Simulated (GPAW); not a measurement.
# Local fields in the sheet polarisability of ZnBr2 (1T monolayer)

What do local fields do to the response of ZnBr2 (1T monolayer)?

Calculated with GPAW 26.7.0; LDA and many-body steps on it, plane waves.

This is a report of a sequence of runs, with most program output left out.

## Step 1: Set-up

The cell holds 3 atoms: 1 Zn and 2 Br. Its edges and angles: a = 3.660 Å, b = 3.660 Å, c = 13.800 Å, α = 90.0°, β = 90.0°, γ = 120.0°. Vacuum lies along c.

Coordinates:

```xyz
3
Lattice="3.6599 0.0000 0.0000 -1.8299 3.1695 0.0000 0.0000 0.0000 13.8000" Properties=species:S:1:pos:R:3
Zn    0.0000    0.0000    6.9000
Br    0.0000    2.1130    8.3573
Br    1.8299    1.0565    5.4427
```

The structure was relaxed with LDA. The runs that relaxed it are not among those shown.

## Step 2: Empty states on the mesh, 15×15×1 mesh, 212 bands

This step: GPAW 26.7.0; DFT, LDA, plane waves, PAW.

The sums over transitions need many empty states on a uniform mesh; this step solves for them.

The input, run.py:

```python
import json
import numpy as np
from gpaw.mpi import world
from gpaw import GPAW

calc = GPAW('gs.gpw').fixed_density(kpts={'size': (15, 15, 1), 'gamma': True},
    nbands=247,
    convergence={'bands': 212},
    txt='nscf.txt')
calc.write('full.gpw', mode='all')
res = {}
kpts = calc.get_ibz_k_points()
res['kpts'] = kpts
res['eigenvalues'] = [calc.get_eigenvalues(kpt=k) for k in range(len(kpts))]
res['n_electrons'] = calc.get_number_of_electrons()

if world.rank == 0:
    with open('result.json', 'w') as f:
        json.dump(res, f, default=lambda x: x.tolist())
```

Command:

```sh
> mpirun -n 8 gpaw python run.py
```

The job ended after 3.3 min (8 MPI ranks of Intel Xeon Platinum 8375C at 2.90GHz (Ice Lake), shared host; peak memory 2.3 GiB).

Numbers from this step:

- gap: 3.422 eV
- k of the valence top: 0.0667, 0, 0
- k of the conduction bottom: 0.4667, 0, 0
- least direct gap: 3.664 eV
- k points computed: 27
- lowest point of the top converged band, above the valence top: 66.3292 eV

On this mesh the gap is 3.422 eV.

## Step 3: RPA response

The response function is computed on a frequency grid, with local fields up to the given cutoff.

This step: linear response, RPA, on LDA, plane waves, PAW.

The input, run.py:

```python
import json
import numpy as np
from gpaw.mpi import world
from gpaw.response.df import DielectricFunction

df = DielectricFunction('full.gpw',
    ecut=50,
    nbands=212,
    eta=0.2,
    frequencies={'type': 'nonlinear', 'domega0': 0.05, 'omega2': 10.0},
    intraband=False,
    truncation='2D',
    txt='df.txt')
res = {'optical': {}, 'eels': []}
for d in 'x':
    y0, y = df.get_polarizability(direction=d, xc='RPA', filename=None)
    res['optical'][d] = [y0.real, y0.imag, y.real, y.imag]
res['w'] = df.get_frequencies()
for q_c in [[0.0666666667, 0, 0], [0.2, 0, 0], [0.4666666667, 0, 0], [0.8, 0, 0], [1.2, 0, 0]]:
    res['eels'].append(df.get_eels_spectrum(q_c=q_c, xc='RPA', filename=None))

if world.rank == 0:
    with open('result.json', 'w') as f:
        json.dump(res, f, default=lambda x: x.tolist())
```

Command:

```sh
> mpirun -n 8 gpaw python run.py
```

The job ended after 3.5 min (8 MPI ranks; peak memory 5.1 GiB).

This step gave:

```yaml
static_polarisability_of_the_sheet_a: 1.775
the_same_without_local_fields: 2.075
```

The static value is 1.77.

The Im polarisability of the sheet has structure finer than the step of the table below, so its rows give means over 2 eV, whole bins alone (the curve runs from 0 to 39.8 eV). Peaks (eV: height): xx, no local fields 5.6: 4.09, 6.4: 4.26; xx, local fields 5.6: 3.41, 6.4: 3.70.

RPA, broadening 0.2 eV. The Im polarisability of the sheet by photon energy; means over each step:

```tsv
photon energy (eV)	xx, no local fields (Å)	xx, local fields (Å)
2	0.0541	0.0459
4	0.817	0.710
6	3.66	3.08
8	2.85	2.29
10	2.13	1.70
12	1.10	1.03
14	0.666	0.649
16	0.384	0.391
18	0.291	0.285
20	0.215	0.225
22	0.179	0.201
24	0.121	0.172
26	0.0877	0.133
28	0.0670	0.114
30	0.0556	0.0973
32	0.0458	0.0899
34	0.0388	0.0793
36	0.0317	0.0661
38	0.0256	0.0496
```

## Step 4: RPA response, local-field cutoff (15×15×1 mesh, 212 bands, screening to 15 eV, broadening 0.2 eV)

run.py: that of step 3 with these lines changed.

```diff
@@ -6,3 +6,3 @@
 df = DielectricFunction('full.gpw',
-    ecut=50,
+    ecut=15,
     nbands=212,
@@ -18,3 +18,3 @@
 res['w'] = df.get_frequencies()
-for q_c in [[0.0666666667, 0, 0], [0.2, 0, 0], [0.4666666667, 0, 0], [0.8, 0, 0], [1.2, 0, 0]]:
+for q_c in [[0.4666666667, 0, 0]]:
     res['eels'].append(df.get_eels_spectrum(q_c=q_c, xc='RPA', filename=None))
```

Command:

```sh
> mpirun -n 8 gpaw python run.py
```

It took 79 s on 8 MPI ranks; peak memory 3.4 GiB; 9.7 min of CPU time.

Numbers from this step:

| Quantity | Value |
| --- | --- |
| static polarisability of the sheet (Å) | 2.030 |
| the same without local fields | 2.075 |

The static value is 2.03.

## Step 5: RPA response, fewer bands (15×15×1 mesh, 18 bands, screening to 50 eV, broadening 0.2 eV)

run.py: that of step 4 with these lines changed.

```diff
@@ -6,4 +6,4 @@
 df = DielectricFunction('full.gpw',
-    ecut=15,
-    nbands=212,
+    ecut=50,
+    nbands=18,
     eta=0.2,
@@ -18,3 +18,3 @@
 res['w'] = df.get_frequencies()
-for q_c in [[0.4666666667, 0, 0]]:
+for q_c in []:
     res['eels'].append(df.get_eels_spectrum(q_c=q_c, xc='RPA', filename=None))
```

Command:

```sh
> mpirun -n 8 gpaw python run.py
```

It took 12 s on 8 MPI ranks; peak memory 3 GiB; 79 s of CPU time.

Numbers from this step:

```yaml
static_polarisability_of_the_sheet_a: 1.541
the_same_without_local_fields: 1.684
```

## Step 6: RPA response, scissors (15×15×1 mesh, 212 bands, screening to 50 eV, broadening 0.2 eV)

run.py: that of step 5 with these lines changed.

```diff
@@ -7,3 +7,3 @@
     ecut=50,
-    nbands=18,
+    nbands=212,
     eta=0.2,
@@ -12,2 +12,3 @@
     truncation='2D',
+    eshift=1.0,
     txt='df.txt')
```

Command:

```sh
> mpirun -n 8 gpaw python run.py
```

It took 40 s on 8 MPI ranks; peak memory 4.5 GiB.

Numbers from this step:

* static polarisability of the sheet (Å): 1.568
* the same without local fields: 1.820

The static value is 1.57.

The Im polarisability of the sheet has structure finer than the step of the table below, so its rows give means over 2 eV, whole bins alone (the curve runs from 0 to 39.8 eV). Peaks (eV: height): xx, no local fields 6.6: 4.06, 7.4: 4.25; xx, local fields 6.6: 3.40, 7.4: 3.70.

RPA, broadening 0.2 eV. Im polarisability of the sheet against photon energy; means over each step:

```tsv
photon energy (eV)	xx, no local fields (Å)	xx, local fields (Å)
2	0.0295	0.0249
4	0.192	0.170
6	2.39	1.98
8	3.48	2.93
10	2.52	2.00
12	1.55	1.36
14	0.844	0.806
16	0.503	0.517
18	0.338	0.330
20	0.244	0.260
22	0.199	0.212
24	0.148	0.193
26	0.101	0.152
28	0.0780	0.125
30	0.0591	0.107
32	0.0519	0.0962
34	0.0418	0.0860
36	0.0358	0.0751
38	0.0283	0.0590
```

## Step 7: RPA response, unknown integration mode (15×15×1 mesh, 212 bands, screening to 30 eV, broadening 0.2 eV)

run.py: that of step 6 with these lines changed.

```diff
@@ -6,3 +6,3 @@
 df = DielectricFunction('full.gpw',
-    ecut=50,
+    ecut=30,
     nbands=212,
@@ -12,3 +12,3 @@
     truncation='2D',
-    eshift=1.0,
+    integrationmode='gaussian',
     txt='df.txt')
```

Command:

```sh
> mpirun -n 8 gpaw python run.py
```

The job ended after 15 s (8 MPI ranks; peak memory 1.4 GiB).

The run stopped with an error after 15 s.

The program's words: ValueError: Integration mode "gaussian" not implemented.

The fault put into this input: unknown integration mode.

## Step 8: The runs together

Times are wall times on 8 MPI ranks of Intel Xeon Platinum 8375C at 2.90GHz (Ice Lake), shared host, good to a factor of about two.

The polarisability of a sheet is α = (ε − 1) L / 4π, with L the height of the cell, and does not depend on L.

```tsv
run	static polarisability (Å)	without local fields	time
RPA response	1.77	2.07	3.5 min
RPA response, local-field cutoff (15×15×1 mesh, 212 bands, screening to 15 eV, broadening 0.2 eV)	2.03	2.07	79 s
RPA response, fewer bands (15×15×1 mesh, 18 bands, screening to 50 eV, broadening 0.2 eV)	1.54	1.68	12 s
RPA response, scissors (15×15×1 mesh, 212 bands, screening to 50 eV, broadening 0.2 eV)	1.57	1.82	40 s
```

## Step 9: What came out

- RPA response: static polarisability (Å) 1.77
- RPA response, local-field cutoff (15×15×1 mesh, 212 bands, screening to 15 eV, broadening 0.2 eV): static polarisability (Å) 2.03
- RPA response, fewer bands (15×15×1 mesh, 18 bands, screening to 50 eV, broadening 0.2 eV): static polarisability (Å) 1.54
- RPA response, scissors (15×15×1 mesh, 212 bands, screening to 50 eV, broadening 0.2 eV): static polarisability (Å) 1.57

In the optical limit the electronic static polarisability (Å) is 1.77, against 2.07 without local fields. RPA response, local-field cutoff (15×15×1 mesh, 212 bands, screening to 15 eV, broadening 0.2 eV): static polarisability (Å) = 2.03. RPA response, fewer bands (15×15×1 mesh, 18 bands, screening to 50 eV, broadening 0.2 eV): static polarisability (Å) = 1.54. RPA response, scissors (15×15×1 mesh, 212 bands, screening to 50 eV, broadening 0.2 eV): static polarisability (Å) = 1.57. ε(0) converges slowly with a Γ-centred mesh, and this one is not shown settled. Unless a shift is named, the levels are those of the density functional, and only a kernel with a long-range part can bind an exciton.

[Paths, hosts, dates, memory and timing lines, banners, echoed tables and standing remarks are left out of the program output.]

[Logs are printed without paths, hosts, clocks, repeated set-up lines and the standing remarks that a program may print on its own settings, such as how far it seeks lower states.]

[Runs of the session that timed out or met a known fault of the program may be left out.]

[Hosts, paths, dates, database ids (printed as entryN), source tags and the programs' standing remarks are cut or masked in the printed files.]
